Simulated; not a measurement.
# Li on Al(100): change of the work function, part 2 of 4

Aim: the work function of Al(100) at several coverages of Li (hollow site), and the dipole that each adsorbate carries.

Plane-wave DFT, PBE, built-in PAW.

So far, work function, upper face (eV): step 2 (the clean slab) 4.29.

### 3. Adsorbate added, k-mesh 4×4×1, coverage 0.111 ML

System of this step: Li/Al(100). The cell holds 37 atoms: 36 Al and 1 Li. Its edges and angles: a = 8.591 Å, b = 8.591 Å, c = 25.660 Å, α = 90.0°, β = 90.0°, γ = 90.0°. Vacuum lies along c.

The clean slab as it ended is repeated in the plane and the adsorbate is set on one face; the cell's size fixes the coverage, and the k-mesh shrinks with it to keep the sampling density about even. Adsorbate and upper layers relax, since the dipole depends on the height.

The input, input.yaml:

```yaml
crystal:
  lattice:
    - [8.5913473914, 0.0, 0.0]
    - [0.0, 8.5913473914, 0.0]
    - [0.0, 0.0, 25.6597584361]
  atoms:
    - { symbol: Al, position: [0.1666666667, 0.1666666667, 0.350743754] }
    - { symbol: Al, position: [0.0, 0.0, 0.4296610986] }
    - { symbol: Al, position: [0.1666666667, 0.1666666667, 0.5079678506] }
    - { symbol: Al, position: [0.0, 0.0, 0.5879201973] }
    - { symbol: Al, position: [0.1666666667, 0.5, 0.350743754] }
    - { symbol: Al, position: [0.0, 0.3333333333, 0.4296610986] }
    - { symbol: Al, position: [0.1666666667, 0.5, 0.5079678506] }
    - { symbol: Al, position: [0.0, 0.3333333333, 0.5879201973] }
    - { symbol: Al, position: [0.1666666667, 0.8333333333, 0.350743754] }
    - { symbol: Al, position: [0.0, 0.6666666667, 0.4296610986] }
    - { symbol: Al, position: [0.1666666667, 0.8333333333, 0.5079678506] }
    - { symbol: Al, position: [0.0, 0.6666666667, 0.5879201973] }
    - { symbol: Al, position: [0.5, 0.1666666667, 0.350743754] }
    - { symbol: Al, position: [0.3333333333, 0.0, 0.4296610986] }
    - { symbol: Al, position: [0.5, 0.1666666667, 0.5079678506] }
    - { symbol: Al, position: [0.3333333333, 0.0, 0.5879201973] }
    - { symbol: Al, position: [0.5, 0.5, 0.350743754] }
    - { symbol: Al, position: [0.3333333333, 0.3333333333, 0.4296610986] }
    - { symbol: Al, position: [0.5, 0.5, 0.5079678506] }
    - { symbol: Al, position: [0.3333333333, 0.3333333333, 0.5879201973] }
    - { symbol: Al, position: [0.5, 0.8333333333, 0.350743754] }
    - { symbol: Al, position: [0.3333333333, 0.6666666667, 0.4296610986] }
    - { symbol: Al, position: [0.5, 0.8333333333, 0.5079678506] }
    - { symbol: Al, position: [0.3333333333, 0.6666666667, 0.5879201973] }
    - { symbol: Al, position: [0.8333333333, 0.1666666667, 0.350743754] }
    - { symbol: Al, position: [0.6666666667, 0.0, 0.4296610986] }
    - { symbol: Al, position: [0.8333333333, 0.1666666667, 0.5079678506] }
    - { symbol: Al, position: [0.6666666667, 0.0, 0.5879201973] }
    - { symbol: Al, position: [0.8333333333, 0.5, 0.350743754] }
    - { symbol: Al, position: [0.6666666667, 0.3333333333, 0.4296610986] }
    - { symbol: Al, position: [0.8333333333, 0.5, 0.5079678506] }
    - { symbol: Al, position: [0.6666666667, 0.3333333333, 0.5879201973] }
    - { symbol: Al, position: [0.8333333333, 0.8333333333, 0.350743754] }
    - { symbol: Al, position: [0.6666666667, 0.6666666667, 0.4296610986] }
    - { symbol: Al, position: [0.8333333333, 0.8333333333, 0.5079678506] }
    - { symbol: Al, position: [0.6666666667, 0.6666666667, 0.5879201973] }
    - { symbol: Li, position: [0.1666666667, 0.1666666667, 0.649256246] }
kpoints:
  mp_grid: { grid: [4, 4, 1] }
hamiltonian:
  xc: pbe
scf:
  occupations: { method: fermi_dirac, width: 0.1 }
  convergence: { dr2_threshold: 1.0e-08 }
efield:
  axis: 3
  dipole_correction: true
  ramp_position: 0.97
  ramp_width: 0.06
relax:
  f_tol: 0.02
  max_steps: 60
  constraints:
    - { sites: [0, 1, 4, 5, 8, 9, 12, 13, 16, 17, 20, 21, 24, 25, 28, 29, 32, 33] }
output:
  write_potential: true
  write_density: true
  volumetric_format: npy
```

Run with:

```console
$ dft run input.yaml --threads 2 --pin off --max-ram 4096MiB --backend cpu --events-out ev --progress --plain --runs-dir out
```

Numbers of over 12 decimals in the logs are rounded to 6 here.

Output:

```text
[...]
Crystal: 37 atoms, lattice volume = 1893.979 Å³
Basis set: ecut = 420 eV, 37085 PW (Γ), exchange–correlation on 120×120×360 points (8 copies of the dense FFT grid, shifted against one another)
Bands: 93, of which v1, the nominal top of the filled ones, is band 56 counted from 1 (55 counted from 0)
Symmetry: 8 space group operations
[...]
k-points: 6 of 16
[...]
SCF iter   1: F=—  HF=-19546.631621 eV  |F-HF|=—  |Δ(HF+E_count)|=         —  Δρ=1.19e-3  dr2=3.09e-1  ethr=1.77e-3  p=0.217 e·Å  D=2.08e-2 V/Å  ΔV_dip=-0.53 eV  dr2_dipole=1.51e-2  V_vac-E_F(+/−)=3.65/4.19 eV  ⟨swp⟩=10.2  Hψ=3512  notcnv=0  defer=3
[...]
SCF iter   8: F=-19546.619150 eV  HF=-19546.619150 eV  |F-HF|=2.10e-9  |Δ(HF+E_count)|=   5.21e-8  Δρ=1.16e-7  dr2=6.01e-10  ethr=9.01e-12  p=0.269 e·Å  D=2.57e-2 V/Å  ΔV_dip=-0.66 eV  dr2_dipole=2.07e-11  V_vac-E_F(+/−)=3.66/4.32 eV  ⟨swp⟩=10.2  Hψ=3449  notcnv=0
SCF 1 converged in 8 iterations: F = -19546.619150 eV  dr2 = 6.01e-10
[...]
relax step   1: F+E_penalty+E_count = -19546.61915022 eV  Δ(F+E_penalty+E_count) = +0.000e0 eV  max|allowed force component| = 9.609e-1 eV/Å  Δτ_max = 0.0000 Å  (8 SCF iters, accepted)
[...]
SCF iter   8: F=-19546.773882 eV  HF=-19546.773882 eV  |F-HF|=1.05e-8  |Δ(HF+E_count)|=   9.51e-8  Δρ=1.78e-7  dr2=3.41e-9  ethr=9.01e-12  p=0.350 e·Å  D=3.35e-2 V/Å  ΔV_dip=-0.86 eV  dr2_dipole=3.90e-10  V_vac-E_F(+/−)=3.46/4.31 eV  ⟨swp⟩=10.7  Hψ=3492  notcnv=0
SCF 2 converged in 8 iterations: F = -19546.773882 eV  dr2 = 3.41e-9
relax step   2: F+E_penalty+E_count = -19546.77388232 eV  Δ(F+E_penalty+E_count) = -1.547e-1 eV  max|allowed force component| = 2.385e-1 eV/Å  Δτ_max = 0.1949 Å  (8 SCF iters, accepted)
SCF iter   1: F=—  HF=-19546.783516 eV  |F-HF|=—  |Δ(HF+E_count)|=         —  Δρ=6.45e-4  dr2=5.38e-2  ethr=1.11e-3  p=0.350 e·Å  D=3.35e-2 V/Å  ΔV_dip=-0.86 eV  dr2_dipole=1.85e-2  V_vac-E_F(+/−)=3.45/4.30 eV  ⟨swp⟩=5.0  Hψ=1345  notcnv=0  defer=12
[...]
SCF iter   7: F=-19546.786675 eV  HF=-19546.786675 eV  |F-HF|=1.84e-8  |Δ(HF+E_count)|=   1.33e-7  Δρ=3.01e-7  dr2=8.85e-9  ethr=9.01e-12  p=0.410 e·Å  D=3.92e-2 V/Å  ΔV_dip=-1.01 eV  dr2_dipole=3.25e-10  V_vac-E_F(+/−)=3.31/4.31 eV  ⟨swp⟩=10.7  Hψ=3630  notcnv=0
SCF 3 converged in 7 iterations: F = -19546.786675 eV  dr2 = 8.85e-9
relax step   3: F+E_penalty+E_count = -19546.78667519 eV  Δ(F+E_penalty+E_count) = -1.279e-2 eV  max|allowed force component| = 7.152e-2 eV/Å  Δτ_max = 0.1552 Å  (7 SCF iters, accepted)
SCF iter   1: F=—  HF=-19546.785878 eV  |F-HF|=—  |Δ(HF+E_count)|=         —  Δρ=1.34e-4  dr2=2.78e-3  ethr=1.73e-5  p=0.410 e·Å  D=3.92e-2 V/Å  ΔV_dip=-1.01 eV  dr2_dipole=8.90e-4  V_vac-E_F(+/−)=3.31/4.32 eV  ⟨swp⟩=4.0  Hψ=1256  notcnv=0  defer=12
[...]
SCF iter   6: F=-19546.787881 eV  HF=-19546.787881 eV  |F-HF|=9.93e-9  |Δ(HF+E_count)|=   6.47e-8  Δρ=1.84e-7  dr2=2.76e-9  ethr=9.01e-12  p=0.397 e·Å  D=3.79e-2 V/Å  ΔV_dip=-0.97 eV  dr2_dipole=3.10e-10  V_vac-E_F(+/−)=3.34/4.31 eV  ⟨swp⟩=10.3  Hψ=3534  notcnv=0
SCF 4 converged in 6 iterations: F = -19546.787881 eV  dr2 = 2.76e-9
relax step   4: F+E_penalty+E_count = -19546.78788104 eV  Δ(F+E_penalty+E_count) = -1.206e-3 eV  max|allowed force component| = 5.399e-3 eV/Å  Δτ_max = 0.0301 Å  (6 SCF iters, accepted)
NSCF: frozen V_eff on 6 k-points
[...]
SCF converged after 6 iterations
Free energy (F): -19546.787881 eV
[...]
Internal energy: -19546.229876 eV  (E = F + TS)
E sigma→0 (E₀):  -19546.508879 eV
Entropy (-TS):   -0.558005 eV (-15.081 meV/atom)
Fermi energy:    -0.054678 eV
Dipole field:    D = 0.037949 V/Å  (p = 0.397203 e·Å, saw-weighted, corrected)
Work function:   Φ+ = 3.3399 eV   Φ− = 4.3137 eV
[...]
--- Forces (eV/Å), atoms counted from 1 ---
  atom   1  Al    -0.00000000     0.00000000    -0.05262084
  atom   2  Al    -0.01577638    -0.01577638     0.07852333
  atom   3  Al    -0.00000000     0.00000000    -0.00136291
  atom   4  Al     0.00198452     0.00198452     0.00147544
  atom   5  Al     0.00000000     0.00401746    -0.06213463
  atom   6  Al    -0.01577638     0.01577638     0.07852333
  atom   7  Al     0.00000000    -0.00027054     0.00143104
  atom   8  Al     0.00198452    -0.00198452     0.00147544
  atom   9  Al     0.00000000    -0.00401746    -0.06213463
  atom  10  Al    -0.00207633     0.00000000     0.05920023
  atom  11  Al     0.00000000     0.00027054     0.00143104
  atom  12  Al    -0.00091756     0.00000000    -0.00061594
  atom  13  Al     0.00401746     0.00000000    -0.06213463
  atom  14  Al     0.01577638    -0.01577638     0.07852333
  atom  15  Al    -0.00027054     0.00000000     0.00143104
  atom  16  Al    -0.00198452     0.00198452     0.00147544
  atom  17  Al     0.00148948     0.00148948    -0.06940202
  atom  18  Al     0.01577638     0.01577638     0.07852333
  atom  19  Al    -0.00001286    -0.00001286    -0.00025637
  atom  20  Al    -0.00198452    -0.00198452     0.00147544
  atom  21  Al     0.00148948    -0.00148948    -0.06940202
  atom  22  Al     0.00207633     0.00000000     0.05920023
  atom  23  Al    -0.00001286     0.00001286    -0.00025637
  atom  24  Al     0.00091756     0.00000000    -0.00061594
  atom  25  Al    -0.00401746     0.00000000    -0.06213463
  atom  26  Al     0.00000000    -0.00207633     0.05920023
  atom  27  Al     0.00027054     0.00000000     0.00143104
  atom  28  Al     0.00000000    -0.00091756    -0.00061594
  atom  29  Al    -0.00148948     0.00148948    -0.06940202
  atom  30  Al     0.00000000     0.00207633     0.05920023
  atom  31  Al     0.00001286    -0.00001286    -0.00025637
  atom  32  Al     0.00000000     0.00091756    -0.00061594
  atom  33  Al    -0.00148948    -0.00148948    -0.06940202
  atom  34  Al     0.00000000     0.00000000     0.02574287
  atom  35  Al     0.00001286     0.00001286    -0.00025637
  atom  36  Al     0.00000000     0.00000000     0.00075066
  atom  37  Li    -0.00000000     0.00000000    -0.00539879
  max |Σ_I F_I| component: 4.68e-6 eV/Å
--- Band table (eV; the first three rows and the last of 6) ---
  k-point 0: bands = [... 52 lower, -0.3296, -0.3028, -0.2888, -0.2516, -0.2516, -0.1727, -0.1285, -0.1263, ... 33 higher]
  k-point 1: bands = [... 52 lower, -0.5938, -0.1691, -0.1332, 0.1685, 0.2292, 0.3756, 0.4063, 0.4424, ... 33 higher]
  k-point 2: bands = [... 52 lower, -0.9599, -0.1620, -0.0680, 0.0954, 0.1810, 0.2590, 0.2701, 0.8884, ... 33 higher]
  k-point 5: bands = [... 52 lower, 0.1907, 0.2295, 0.2362, 0.3418, 0.3947, 0.4195, 0.4260, 0.4282, ... 33 higher]
--- Relaxed structure (4 steps of the walk, 4 accepted, 0 SCFs on fresh bases) ---
  F+E_penalty+E_count = -19546.78788104 eV   max|allowed force component| = 5.399e-3 eV/Å
  atoms:
    - { symbol: Al, position: [0.166667, 0.166667, 0.350743754] }
    - { symbol: Al, position: [1.6666659794015235e-11, 1.6666659794015235e-11, 0.429661] }
    - { symbol: Al, position: [0.166667, 0.166667, 0.508478] }
    - { symbol: Al, position: [-0.00214389, -0.00214389, 0.587446] }
    - { symbol: Al, position: [0.166667, 0.500000, 0.350743754] }
    - { symbol: Al, position: [1.6666659794015235e-11, 0.333333, 0.429661] }
    - { symbol: Al, position: [0.166667, 0.499710, 0.508270] }
    - { symbol: Al, position: [-0.00214389, 0.335477, 0.587446] }
    - { symbol: Al, position: [0.166667, 0.833333, 0.350743754] }
    - { symbol: Al, position: [1.6666659794015235e-11, 0.666667, 0.429661] }
    - { symbol: Al, position: [0.166667, 0.833623, 0.508270] }
    - { symbol: Al, position: [-0.000261854, 0.666667, 0.588005] }
    - { symbol: Al, position: [0.500000, 0.166667, 0.350743754] }
    - { symbol: Al, position: [0.333333, 1.6666659794015235e-11, 0.429661] }
    - { symbol: Al, position: [0.499710, 0.166667, 0.508270] }
    - { symbol: Al, position: [0.335477, -0.00214389, 0.587446] }
    - { symbol: Al, position: [0.500000, 0.500000, 0.350743754] }
    - { symbol: Al, position: [0.333333, 0.333333, 0.429661] }
    - { symbol: Al, position: [0.500537, 0.500537, 0.508151] }
    - { symbol: Al, position: [0.335477, 0.335477, 0.587446] }
    - { symbol: Al, position: [0.500000, 0.833333, 0.350743754] }
    - { symbol: Al, position: [0.333333, 0.666667, 0.429661] }
    - { symbol: Al, position: [0.500537, 0.832797, 0.508151] }
    - { symbol: Al, position: [0.333595, 0.666667, 0.588005] }
    - { symbol: Al, position: [0.833333, 0.166667, 0.350743754] }
    - { symbol: Al, position: [0.666667, 1.6666659794015235e-11, 0.429661] }
    - { symbol: Al, position: [0.833623, 0.166667, 0.508270] }
    - { symbol: Al, position: [0.666667, -0.000261854, 0.588005] }
    - { symbol: Al, position: [0.833333, 0.500000, 0.350743754] }
    - { symbol: Al, position: [0.666667, 0.333333, 0.429661] }
    - { symbol: Al, position: [0.832797, 0.500537, 0.508151] }
    - { symbol: Al, position: [0.666667, 0.333595, 0.588005] }
    - { symbol: Al, position: [0.833333, 0.833333, 0.350743754] }
    - { symbol: Al, position: [0.666667, 0.666667, 0.429661] }
    - { symbol: Al, position: [0.832797, 0.832797, 0.508151] }
    - { symbol: Al, position: [0.666667, 0.666667, 0.588196] }
    - { symbol: Li, position: [0.166667, 0.166667, 0.661728] }
```

Wall time 3.7 min (2 threads of Intel Xeon Platinum 8259CL at 2.50GHz (Skylake/Cascade Lake), shared host); peak memory 2.4 GiB; 7.1 min of CPU time.

The steps of the relaxation:

```
step  energy less that of the first step (eV)  largest force component (eV/Å)
   1                                   0.0000                          0.9609
   2                                  -0.1547                          0.2385
   3                                  -0.1675                          0.0715
   4                                  -0.1687                          0.0054
```

Forces are held to the 8 operations that the run works with; a distortion that breaks them can't arise in this run.

The atoms that moved most (Å):

```
atom      dx      dy      dz  length
Li37   0.000   0.000   0.320   0.320
 Al4  -0.018  -0.018  -0.012   0.029
Al16   0.018  -0.018  -0.012   0.029
 Al8  -0.018   0.018  -0.012   0.029
Al20   0.018   0.018  -0.012   0.029
 Al3   0.000   0.000   0.013   0.013
Al27   0.002   0.000   0.008   0.008
Al11   0.000   0.002   0.008   0.008
```

The relaxed structure:

```xyz
37
Lattice="8.5913 0.0000 0.0000 0.0000 8.5913 0.0000 0.0000 0.0000 25.6598" Properties=species:S:1:pos:R:3
Al    1.4319    1.4319    9.0000
Al    0.0000    0.0000   11.0250
Al    1.4319    1.4319   13.0474
Al   -0.0184   -0.0184   15.0737
Al    1.4319    4.2957    9.0000
Al    0.0000    2.8638   11.0250
Al    1.4319    4.2932   13.0421
Al   -0.0184    2.8822   15.0737
Al    1.4319    7.1595    9.0000
Al    0.0000    5.7276   11.0250
Al    1.4319    7.1619   13.0421
Al   -0.0022    5.7276   15.0881
Al    4.2957    1.4319    9.0000
Al    2.8638    0.0000   11.0250
Al    4.2932    1.4319   13.0421
Al    2.8822   -0.0184   15.0737
Al    4.2957    4.2957    9.0000
Al    2.8638    2.8638   11.0250
Al    4.3003    4.3003   13.0390
Al    2.8822    2.8822   15.0737
Al    4.2957    7.1595    9.0000
Al    2.8638    5.7276   11.0250
Al    4.3003    7.1548   13.0390
Al    2.8660    5.7276   15.0881
Al    7.1595    1.4319    9.0000
Al    5.7276    0.0000   11.0250
Al    7.1619    1.4319   13.0421
Al    5.7276   -0.0022   15.0881
Al    7.1595    4.2957    9.0000
Al    5.7276    2.8638   11.0250
Al    7.1548    4.3003   13.0390
Al    5.7276    2.8660   15.0881
Al    7.1595    7.1595    9.0000
Al    5.7276    5.7276   11.0250
Al    7.1548    7.1548   13.0390
Al    5.7276    5.7276   15.0930
Li    1.4319    1.4319   16.9798
```

This step gave:

- energy at zero smearing: -19546.5089 eV
- work function, upper face: 3.340 eV
- work function, lower face: 4.314 eV
- dipole along the normal: 0.3972 e·Å
- step between the vacuum levels: -0.9738 eV

Running mean over 2.025 Å of the planar mean; the ramp of the sawtooth is left out. Electron's electrostatic potential energy less the Fermi level against z:

```
z (Å)  electron's electrostatic potential energy less the Fermi level (eV)
  3.0                                                                 4.31
  3.5                                                                 4.31
  4.0                                                                 4.31
  4.5                                                                 4.31
  5.0                                                                 4.31
  5.5                                                                 4.30
  6.0                                                                 4.25
  6.5                                                                 4.08
  7.0                                                                 3.52
  7.5                                                                 1.89
  8.0                                                               -0.507
  8.5                                                                -2.81
  9.0                                                                -4.17
  9.5                                                                -4.49
 10.0                                                                -4.55
 10.5                                                                -4.57
 11.0                                                                -4.57
 11.5                                                                -4.58
 12.0                                                                -4.58
 12.5                                                                -4.58
 13.0                                                                -4.56
 13.5                                                                -4.52
 14.0                                                                -4.49
 14.5                                                                -4.46
 15.0                                                                -4.26
 15.5                                                                -3.22
 16.0                                                                -1.24
 16.5                                                                0.887
 17.0                                                                 2.46
 17.5                                                                 2.97
 18.0                                                                 3.17
 18.5                                                                 3.29
 19.0                                                                 3.32
 19.5                                                                 3.34
 20.0                                                                 3.34
 20.5                                                                 3.34
 21.0                                                                 3.34
 21.5                                                                 3.34
 22.0                                                                 3.34
 22.5                                                                 3.34
```

The relaxation took 4 steps and lowered the energy by 0.17 eV; the largest force on the free atoms ends at 0.0054 eV/Å.

The covered face has 3.34 eV, -0.95 eV against the clean one; the bare back face has moved by +0.01 eV, a measure of how thin the slab is.

[end of part 2 of 4]

[Logs are printed without paths, hosts, clocks, repeated set-up lines and the standing remarks that a program may print on its own settings, such as how far it seeks lower states.]

[Hosts, paths, dates, database ids (printed as entryN), source tags and the programs' standing remarks are cut or masked in the printed files.]

[Maps of the electrostatic potential energy from the program leave out the sawtooth potential of an applied field or a dipole correction, so their vacuum need not be flat; planar profiles and work functions include it.]
